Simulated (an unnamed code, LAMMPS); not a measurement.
## Finding the fault: amorphous carbon (80 atoms)

Program: the unnamed code. The cell: 80 C.

File input.yaml:

```yaml
crystal:
  lattice:
    - [8.3085, 0.0, 0.0]
    - [0.0, 8.3085, 0.0]
    - [0.0, 0.0, 8.3085]
  atoms:
    - { symbol: Xx, position: [0.97058, 0.83133, 0.02511] }
    - { symbol: C, position: [0.16731, 0.21276, 0.61354] }
    - { symbol: C, position: [0.89583, 0.90562, 0.31571] }
    - { symbol: C, position: [0.79055, 0.4395, 0.76986] }
    - { symbol: C, position: [0.31404, 0.87385, 0.73783] }
    - { symbol: C, position: [0.93871, 0.02656, 0.59062] }
    - { symbol: C, position: [0.54711, 0.59791, 0.71746] }
    - { symbol: C, position: [0.03336, 0.15919, 0.33063] }
    - { symbol: C, position: [0.06905, 0.93093, 0.90214] }
    - { symbol: C, position: [0.73276, 0.02169, 0.09982] }
    - { symbol: C, position: [0.28406, 0.49572, 0.61557] }
    - { symbol: C, position: [0.13076, 0.5256, 0.70406] }
    - { symbol: C, position: [0.41533, 0.25252, 0.88673] }
    - { symbol: C, position: [0.88057, 0.71537, 0.90034] }
    - { symbol: C, position: [0.02043, 0.43891, 0.44328] }
    - { symbol: C, position: [0.38308, 0.42443, 0.88712] }
    - { symbol: C, position: [0.78262, 0.78627, 0.7766] }
    - { symbol: C, position: [0.51014, 0.20995, 0.18165] }
    [... 56 atom lines left out ...]
    - { symbol: C, position: [0.32242, 0.39928, 0.31157] }
    - { symbol: C, position: [0.7311, 0.45346, 0.18809] }
    - { symbol: C, position: [0.89896, 0.05749, 0.41148] }
    - { symbol: C, position: [0.5987, 0.68228, 0.34856] }
    - { symbol: C, position: [0.3033, 0.53399, 0.43965] }
    - { symbol: C, position: [0.39955, 0.14829, 0.03482] }
kpoints:
  mp_grid: { grid: [2, 2, 2] }
hamiltonian:
  xc: pbe
scf:
  occupations: { method: fermi_dirac, width: 0.05 }
  max_iter: 80
output:
  forces: true
```

The run is started by

```
dft run input.yaml --threads 4 --pin off --max-ram 8192MiB --backend cpu --events-out ev --progress --plain --runs-dir out
```

Log:

```text
Error: YAML parse error: error: line 7 column 17: `Xx` is not an element symbol (H … Og, case-exact)
 --> <input>:7:17
  |
5 |     - [0.0, 0.0, 8.3085]
6 |   atoms:
7 |     - { symbol: Xx, position: [0.97058, 0.83133, 0.02511] }
  |                 ^ `Xx` is not an element symbol (H … Og, case-exact)
8 |     - { symbol: C, position: [0.16731, 0.21276, 0.61354] }
9 |     - { symbol: C, position: [0.89583, 0.90562, 0.31571] }
  |
```

Wall time 0.02 s (4 threads of AMD EPYC 9R45, shared host); peak memory 0.027 GiB.

**Question.** What is wrong with this input, and how is it mended?

An unknown element: crystal.atoms[0].symbol = "Xx".

The fix is to type the element's symbol rightly.

The program refused it before any cycle.

[Logs are printed without paths, hosts, clocks, repeated set-up lines and the standing remarks that a program may print on its own settings, such as how far it seeks lower states.]

[Hosts, paths, dates, database ids (printed as entryN), source tags and the programs' standing remarks are cut or masked in the printed files.]
